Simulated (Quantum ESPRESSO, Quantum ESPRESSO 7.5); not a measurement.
## 2H-WSSe, 2 layers, AA' stacking, stepped through the field along the normal

Aim: how the results for 2H-WSSe, 2 layers, AA' stacking change with the field along the normal.

Program: Quantum ESPRESSO 7.5. Level of theory: plane-wave DFT, PBE, GBRV ultrasoft pseudopotentials (geometry by pw.x at PBE-D3(BJ), GBRV ultrasoft). Results are calculated unless marked as measured.

### Step 1. Starting point

The cell holds 6 atoms: 2 Se, 2 W and 2 S. Cell: a = 3.250 Å, b = 3.250 Å, c = 27.410 Å, α = 90.0°, β = 90.0°, γ = 120.0°. It derives from WSSe. Vacuum lies along c.

Structure file:

```cif
data_structure
_symmetry_space_group_name_H-M 'P 1'
_symmetry_Int_Tables_number 1
_cell_length_a 3.2500
_cell_length_b 3.2500
_cell_length_c 27.4096
_cell_angle_alpha 90.000
_cell_angle_beta 90.000
_cell_angle_gamma 120.000
_cell_volume 250.73
loop_
_atom_site_label
_atom_site_type_symbol
_atom_site_fract_x
_atom_site_fract_y
_atom_site_fract_z
_atom_site_occupancy
Se1 Se 0.33333 0.66667 0.31011 1
W2 W 0.00000 0.00000 0.37982 1
S3 S 0.33333 0.66667 0.44163 1
Se4 Se 0.00000 0.00000 0.55837 1
W5 W 0.33333 0.66667 0.62808 1
S6 S 0.00000 0.00000 0.68989 1
```

Set-up: Cell and atoms are relaxed without a field with a D3(BJ) correction and then held. Sawtooth field with dipole correction, 17 Å of vacuum in the starting cell, Fermi-Dirac smearing of 0.002 Ry; bands along a path at each field.

Members -0.05, 0.1, -0.1, 0.2, -0.2, 0.3 and -0.3 took the same steps and show in the table alone.

This sheet is a model structure: its symmetry is held, and its stability is not tested here.

### Step 2. Relaxing cell and ions of the reference

What the set-up leaves free in this member is relaxed.

ref.relax.in

```
&control
  prefix = 'ref.relax'
  outdir = './out'
  pseudo_dir = './pseudo'
  nstep = 80
  forc_conv_thr = 0.0004
  calculation = 'vc-relax'
  etot_conv_thr = 1e-06
/
&system
  ibrav = 0
  nat = 6
  ntyp = 3
  ecutwfc = 50
  ecutrho = 250
  vdw_corr = 'grimme-d3'
  dftd3_version = 4
  occupations = 'smearing'
  smearing = 'fd'
  degauss = 0.004
/
&electrons
  conv_thr = 1e-09
  mixing_beta = 0.4
  electron_maxstep = 120
  mixing_mode = 'plain'
/
&ions
/
&cell
  cell_dofree = '2Dxy'
  press_conv_thr = 0.3
/
ATOMIC_SPECIES
  Se  78.9710  se_pbe_v1.uspp.F.UPF
  W   183.8400  w_pbe_v1.2.uspp.F.UPF
  S   32.0600  s_pbe_v1.4.uspp.F.UPF
CELL_PARAMETERS angstrom
  3.25000000000000 0.00000000000000 0.00000000000000
  -1.62500000000000 2.81458256229943 0.00000000000000
  0.00000000000000 0.00000000000000 27.40962561680054
ATOMIC_POSITIONS crystal
  Se  0.333333333300 0.666666666700 0.310110036483
  W   0.000000000000 0.000000000000 0.379819851598
  S   0.333333333300 0.666666666700 0.441626346074
  Se  0.000000000000 0.000000000000 0.558373653926
  W   0.333333333300 0.666666666700 0.628083469041
  S   0.000000000000 0.000000000000 0.689889963517
K_POINTS automatic
  12 12 1 0 0 0
```

Run with:

```sh
$ OMP_NUM_THREADS=1 mpirun -n 4 pw.x -nk 4 -in ref.relax.in > ref.relax.out
```

The program printed:

```text
Program PWSCF v.7.5 starts
[citation notice left out]

     Parallel version (MPI & OpenMP), running on       4 processor cores
     Number of MPI processes:                 4
     Threads/MPI process:                     1

     MPI processes distributed on     1 nodes
[...]
Current dimensions of program PWSCF are:
     Max number of different atomic species (ntypx) = 10
     Max number of k-points (npk) =  40000
     Max angular momentum in pseudopotentials (lmaxx) =  4
     Message from routine setup:
     using ibrav=0 with symmetry is DISCOURAGED, use correct ibrav instead

     K-points division:     npool     =       4
     Subspace diagonalization in iterative solution of the eigenvalue problem:
     a serial algorithm will be used

     G-vector sticks info
     --------------------
     sticks:   dense  smooth     PW     G-vecs:    dense   smooth      PW
     Sum         649     511    163               113085    80771   13309

     Using Slab Decomposition

     bravais-lattice index     =            0
     lattice parameter (alat)  =       6.1416  a.u.
     unit-cell volume          =    1691.9871 (a.u.)^3
     number of atoms/cell      =            6
     number of atomic types    =            3
     number of electrons       =        52.00
     number of Kohn-Sham states=           31
     kinetic-energy cutoff     =      50.0000  Ry
     charge density cutoff     =     250.0000  Ry
     scf convergence threshold =      1.0E-09
     mixing beta               =       0.4000
     number of iterations used =            8  plain     mixing
     energy convergence thresh.=      1.0E-06
     force convergence thresh. =      4.0E-04
     press convergence thresh. =      3.0E-01
     Exchange-correlation=  SLA  PW   PBX  PBC
                           (   1   4   3   4   0   0   0)
     nstep                     =           80

     celldm(1)=   6.141610  celldm(2)=   0.000000  celldm(3)=   0.000000
     celldm(4)=   0.000000  celldm(5)=   0.000000  celldm(6)=   0.000000

     crystal axes: (cart. coord. in units of alat)
               a(1) = (   1.000000   0.000000   0.000000 )
               a(2) = (  -0.500000   0.866025   0.000000 )
               a(3) = (   0.000000   0.000000   8.433731 )

     reciprocal axes: (cart. coord. in units 2 pi/alat)
               b(1) = (  1.000000  0.577350 -0.000000 )
               b(2) = (  0.000000  1.154701  0.000000 )
               b(3) = (  0.000000 -0.000000  0.118571 )

     PseudoPot. # 1 for Se read from file:
     ./pseudo/se_pbe_v1.uspp.F.UPF
     Pseudo is Ultrasoft + core correction, Zval =  6.0
     Generated by new atomic code, or converted to UPF format
     Using radial grid of  877 points,  6 beta functions with:
                l(1) =   0
                l(2) =   0
                l(3) =   1
                l(4) =   1
                l(5) =   2
                l(6) =   2
     Q(r) pseudized with  8 coefficients,  rinner =    1.300   1.300   1.300
                                                       1.300   1.300

     PseudoPot. # 2 for W  read from file:
     ./pseudo/w_pbe_v1.2.uspp.F.UPF
     Pseudo is Ultrasoft + core correction, Zval = 14.0
     Generated by new atomic code, or converted to UPF format
     Using radial grid of  923 points,  8 beta functions with:
                l(1) =   0
                l(2) =   0
                l(3) =   0
                l(4) =   1
                l(5) =   1
                l(6) =   2
                l(7) =   2
                l(8) =   3
     Q(r) pseudized with  6 coefficients,  rinner =    1.350   1.350   1.350
                                                       1.350   1.350   1.350
                                                       1.350

     PseudoPot. # 3 for S  read from file:
     ./pseudo/s_pbe_v1.4.uspp.F.UPF
     Pseudo is Ultrasoft + core correction, Zval =  6.0
     Generated by new atomic code, or converted to UPF format
     Using radial grid of  907 points,  6 beta functions with:
                l(1) =   0
                l(2) =   0
                l(3) =   1
                l(4) =   1
                l(5) =   2
                l(6) =   2
     Q(r) pseudized with  8 coefficients,  rinner =    1.300   1.300   1.300
                                                       1.300   1.300

     atomic species   valence    mass     pseudopotential
     Se                6.00    78.97100     Se( 1.00)
     W                14.00   183.84000     W ( 1.00)
     S                 6.00    32.06000     S ( 1.00)

      6 Sym. Ops. (no inversion) found

   Cartesian axes

     site n.     atom                  positions (alat units)
         1        Se     tau(   1) = (  -0.0000000   0.5773503   2.6153846  )
         2        W      tau(   2) = (   0.0000000   0.0000000   3.2032984  )
         3        S      tau(   3) = (  -0.0000000   0.5773503   3.7245578  )
         4        Se     tau(   4) = (   0.0000000   0.0000000   4.7091732  )
         5        W      tau(   5) = (  -0.0000000   0.5773503   5.2970870  )
         6        S      tau(   6) = (   0.0000000   0.0000000   5.8183463  )

     --------------------------------------------
     DFT-D3 Dispersion Correction (3-body terms):
     --------------------------------------------
       Reference C6 values for interpolation:

         atom   Coordination number   C6
         S          0.000           268.01
         S          0.995           261.99
         S          1.990           251.62
         Se         0.000           427.35
         Se         0.990           427.57
         Se         1.981           421.05
         W          0.000          1628.72
         W          1.929          1086.81
         W         10.915           796.19

       Values used:

         atom   Coordination number  R0_AB[au]  C6      C8
         Se         3.928            3.332    421.05  29958.36
         W          8.983            3.766    796.19 128250.55
         S          3.431            3.128    251.62  12327.25
         Se         4.005            3.332    421.05  29958.36
         W          8.980            3.766    796.19 128250.55
         S          3.357            3.128    251.62  12327.25

         Molecular C6 ( Ry / a.u.^6 ) =     16676.33

     number of k points=    19  Fermi-Dirac smearing, width (Ry)=  0.0040
                       cart. coord. in units 2pi/alat
        k(    1) = (   0.0000000   0.0000000   0.0000000), wk =   0.0138889
        k(    2) = (   0.0000000   0.0962250   0.0000000), wk =   0.0833333
        k(    3) = (   0.0000000   0.1924501   0.0000000), wk =   0.0833333
[...]
atom    2 type  2   force =     0.00000000    0.00000000   -0.00165054
     atom    3 type  3   force =     0.00000000   -0.00000000   -0.03119420
     atom    4 type  1   force =    -0.00000000    0.00000000    0.03429296
     atom    5 type  2   force =     0.00000000    0.00000000   -0.00478830
     atom    6 type  3   force =    -0.00000000    0.00000000   -0.03363940

     Total force =     0.068365     Total SCF correction =     0.000063

     Computing stress (Cartesian axis) and pressure

     negative rho (up, down):  1.368E-01 0.000E+00
          total   stress  (Ry/bohr**3)                   (kbar)     P=      -19.04
  -0.00004202  -0.00000000  -0.00000000           -6.18       -0.00       -0.00
  -0.00000000  -0.00004202   0.00000000           -0.00       -6.18        0.00
  -0.00000000   0.00000000  -0.00030416           -0.00        0.00      -44.74

     Energy error            =      2.6E-02 Ry
     Gradient error          =      3.7E-02 Ry/Bohr
     Cell gradient error     =      6.2E+00 kbar

     number of scf cycles    =   3
     number of bfgs steps    =   2

     enthalpy           old  =    -454.1064969171 Ry
     enthalpy           new  =    -454.1326267573 Ry

     CASE: enthalpy          _new < enthalpy          _old

     new trust radius        =       0.0990122383 bohr
     new conv_thr            =       0.0000000009 Ry

     new unit-cell volume =   1626.00820 a.u.^3 (   240.94956 Ang^3 )
     density =      4.06429 g/cm^3

CELL_PARAMETERS (angstrom)
   3.186003127   0.000000000   0.000000000
  -1.593001563   2.759159644   0.000000000
   0.000000000   0.000000000  27.409625617

ATOMIC_POSITIONS (crystal)
Se               0.3333333333        0.6666666667        0.3162682461
W                0.0000000000        0.0000000000        0.3793944258
S                0.3333333333        0.6666666667        0.4362361988
Se               0.0000000000        0.0000000000        0.5642767857
W                0.3333333333        0.6666666667        0.6274404267
S                0.0000000000        0.0000000000        0.6842872375

[...]
NEW-OLD atomic charge density approx. for the potential
     New effective cutoffs (rho, wfc):  259.72   52.00

     Check: negative core charge=   -0.000001

     negative rho (up, down):  1.364E-01 0.000E+00

     total cpu time spent up to now is      183.5 secs

     per-process dynamical memory:   145.7 Mb

[...]
!    total energy              =    -454.13841541 Ry
[...]
Total force =     0.006699     Total SCF correction =     0.000128
[...]
number of bfgs steps    =   3
[...]
new trust radius        =       0.0181341347 bohr
[...]
!    total energy              =    -454.13898585 Ry
[...]
Total force =     0.006162     Total SCF correction =     0.000024
[...]
number of bfgs steps    =   4
[...]
new trust radius        =       0.0199475482 bohr
[...]
!    total energy              =    -454.13942936 Ry
[...]
Total force =     0.007888     Total SCF correction =     0.000021
[...]
number of bfgs steps    =   5
[...]
new trust radius        =       0.0299213223 bohr
[...]
!    total energy              =    -454.14212711 Ry
[...]
Total force =     0.022170     Total SCF correction =     0.000116
[...]
number of bfgs steps    =  18
[...]
new trust radius        =       0.0080607447 bohr
[...]
iteration # 10     ecut=    50.00 Ry     beta= 0.40
[...]
negative rho (up, down):  1.349E-01 0.000E+00

[...]
End of self-consistent calculation

          k = 0.0000 0.0000 0.0000 (  9957 PWs)   bands (ev):

   -72.1288 -71.5615 -36.3860 -36.2308 -36.2308 -35.8172 -35.6631 -35.6631
   -13.0401 -12.4734 -11.5221 -10.9057  -4.6205  -3.7992  -0.8592  -0.8592
    -0.7234  -0.2752  -0.2752   0.4375   0.5899   0.5899   1.1594   1.1594
     1.8882   2.5492   4.8036   4.8036   5.1023   5.1023   5.3943

          k = 0.0000 0.0970 0.0000 (  9998 PWs)   bands (ev):

   -72.1279 -71.5605 -36.3823 -36.2507 -36.2355 -35.8135 -35.6830 -35.6678
   -12.9286 -12.3629 -11.4705 -10.8568  -4.4851  -3.6654  -1.2190  -0.8284
    -0.7767  -0.5646  -0.1906   0.1457   0.4357   0.6154   1.0033   1.1257
     1.8785   2.4198   4.6691   4.7583   4.8606   5.1155   5.2510

          k = 0.0000 0.1941 0.0000 ( 10060 PWs)   bands (ev):

   -72.1253 -71.5580 -36.3723 -36.3048 -36.2481 -35.8035 -35.7370 -35.6804
   -12.6093 -12.0472 -11.3234 -10.7179  -4.1134  -3.3044  -1.9027  -1.3549
    -1.1767  -0.6301  -0.4788  -0.0366   0.1686   0.4354   0.7289   1.0029
     1.6020   2.0593   4.1217   4.5987   4.6294   4.9795   5.2131

          k = 0.0000 0.2911 0.0000 ( 10084 PWs)   bands (ev):

   -72.1218 -71.5545 -36.3777 -36.3585 -36.2653 -35.8099 -35.7897 -35.6976
   -12.1293 -11.5758 -11.1046 -10.5133  -3.6754  -2.9511  -2.5907  -2.0683
    -1.8206  -1.2582  -0.7699  -0.1775   0.1007   0.2503   0.7197   0.8130
     1.0623   1.5843   3.9341   4.3986   4.5682   4.9816   5.1709

          k = 0.0000 0.3881 0.0000 ( 10108 PWs)   bands (ev):

   -72.1184 -71.5510 -36.4497 -36.3447 -36.2825 -35.8819 -35.7759 -35.7148
   -11.5769 -11.0515 -10.8465 -10.2875  -3.8430  -3.2413  -2.7777  -2.6837
    -1.9944  -1.9375  -1.0821  -0.4943  -0.1696   0.3936   0.5565   0.7494
     1.1271   1.2627   4.1668   4.3541   4.8015   4.9301   5.5138

          k = 0.0000 0.4852 0.0000 ( 10134 PWs)   bands (ev):

   -72.1158 -71.5485 -36.5018 -36.3346 -36.2950 -35.9339 -35.7658 -35.7273
   -11.1010 -10.7231 -10.5166 -10.1037  -4.4014  -3.8113  -3.1957  -2.7915
    -2.3683  -1.8348  -1.3126  -0.7266  -0.3002   0.2660   0.7765   0.7773
     1.3459   1.3542   4.4860   4.5928   5.0570   5.1809   5.7321

[...]
the Fermi energy is     3.0493 ev

!    total energy              =    -454.14235297 Ry
     estimated scf accuracy    <          2.8E-11 Ry
     smearing contrib. (-TS)   =      -0.00000024 Ry
     internal energy E=F+TS    =    -454.14235273 Ry

     The total energy is F=E-TS. E is the sum of the following terms:
     one-electron contribution =   -3162.69362496 Ry
     hartree contribution      =    1586.16221111 Ry
     xc contribution           =    -159.00160240 Ry
     ewald contribution        =    1281.55286628 Ry
     DFT-D3 Dispersion         =      -0.16220276 Ry

     convergence has been achieved in  10 iterations

     negative rho (up, down):  1.349E-01 0.000E+00

     Forces acting on atoms (cartesian axes, Ry/au):

     atom    1 type  1   force =    -0.00000000   -0.00000000   -0.00989087
     atom    2 type  2   force =     0.00000000    0.00000000    0.00413418
     atom    3 type  3   force =    -0.00000000   -0.00000000    0.00590888
     atom    4 type  1   force =    -0.00000000   -0.00000000   -0.00985439
     atom    5 type  2   force =    -0.00000000   -0.00000000    0.00399339
     atom    6 type  3   force =     0.00000000    0.00000000    0.00570881

     Total force =     0.017190     Total SCF correction =     0.000021

     Computing stress (Cartesian axis) and pressure

     negative rho (up, down):  1.349E-01 0.000E+00
          total   stress  (Ry/bohr**3)                   (kbar)     P=        4.00
   0.00001504   0.00000000   0.00000000            2.21        0.00        0.00
  -0.00000000   0.00001504   0.00000000           -0.00        2.21        0.00
  -0.00000000  -0.00000000   0.00005157           -0.00       -0.00        7.59

     Energy error            =      2.3E-04 Ry
     Gradient error          =      9.9E-03 Ry/Bohr
     Cell gradient error     =      2.2E+00 kbar

     number of scf cycles    =  20
     number of
```

The job ended after 21 min (4 MPI ranks of Arm Neoverse V2, shared host; peak memory 1.4 GiB).

The steps of the relaxation (22 of 25):

```csv
step,energy less that of the first step (eV),largest force (eV/Å),volume (Å³)
1,0.0000,2.6931,250.73
2,-0.5679,1.9605,246.63
3,-0.9234,0.9508,242.93
4,-1.0022,0.1158,240.95
6,-1.0160,0.1366,243.23
7,-1.0219,0.1134,245.03
8,-1.0234,0.0560,246.08
9,-1.0236,0.0422,246.17
10,-1.0239,0.0593,246.20
11,-1.0245,0.0797,246.24
12,-1.0253,0.1033,246.27
14,-1.0287,0.1651,246.36
15,-1.0317,0.2062,246.42
16,-1.0359,0.2548,246.49
17,-1.0417,0.3079,246.58
18,-1.0485,0.3531,246.67
19,-1.0527,0.3298,246.67
20,-1.0557,0.2543,246.56
22,-1.0599,0.0922,246.32
23,-1.0605,0.0014,246.19
24,-1.0605,0.0001,246.19
25,-1.0585,0.0002,246.19
```

| cell as run | before | after | change |
| --- | --- | --- | --- |
| a (Å) | 3.250 | 3.220 | -0.9 % |
| b (Å) | 3.250 | 3.220 | -0.9 % |

The atoms that moved most (Å, along periodic axes as changes of fractional coordinates times the final cell, across vacuum about the mean position):

| atom | dx | dy | dz | length |
| --- | --- | --- | --- | --- |
| Se1 | 0.000 | 0.000 | 0.435 | 0.435 |
| S6 | 0.000 | 0.000 | -0.421 | 0.421 |
| W5 | 0.000 | 0.000 | -0.271 | 0.271 |
| W2 | 0.000 | 0.000 | 0.244 | 0.244 |
| S3 | 0.000 | 0.000 | 0.092 | 0.092 |
| Se4 | 0.000 | 0.000 | -0.079 | 0.079 |

The relaxed structure:

```xyz
6
Lattice="3.2205 0.0000 0.0000 -1.6102 2.7890 0.0000 0.0000 0.0000 27.4096" Properties=species:S:1:pos:R:3
Se    0.0000    1.8593    8.9349
W     0.0000    0.0000   10.6546
S     0.0000    1.8593   12.1973
Se    0.0000    0.0000   15.2254
W     0.0000    1.8593   16.9446
S     0.0000    0.0000   18.4886
```

 The last row is no step: it is a fresh SCF in the final cell with a new plane-wave basis, +2 meV from the row before.

Read from the output:

| Property | Result |
| --- | --- |
| free energy | -6178.9243 eV |
| Fermi energy | 3.040 eV |

(Continued in part 2 of 4.)

[Logs are printed without paths, hosts, clocks, repeated set-up lines and the standing remarks that a program may print on its own settings, such as how far it seeks lower states.]

[Hosts, paths, dates, database ids (printed as entryN), source tags and the programs' standing remarks are cut or masked in the printed files.]

[Maps of the electrostatic potential energy from the unnamed code leave out the sawtooth potential of an applied field or a dipole correction, so their vacuum need not be flat; planar profiles and work functions include it.]
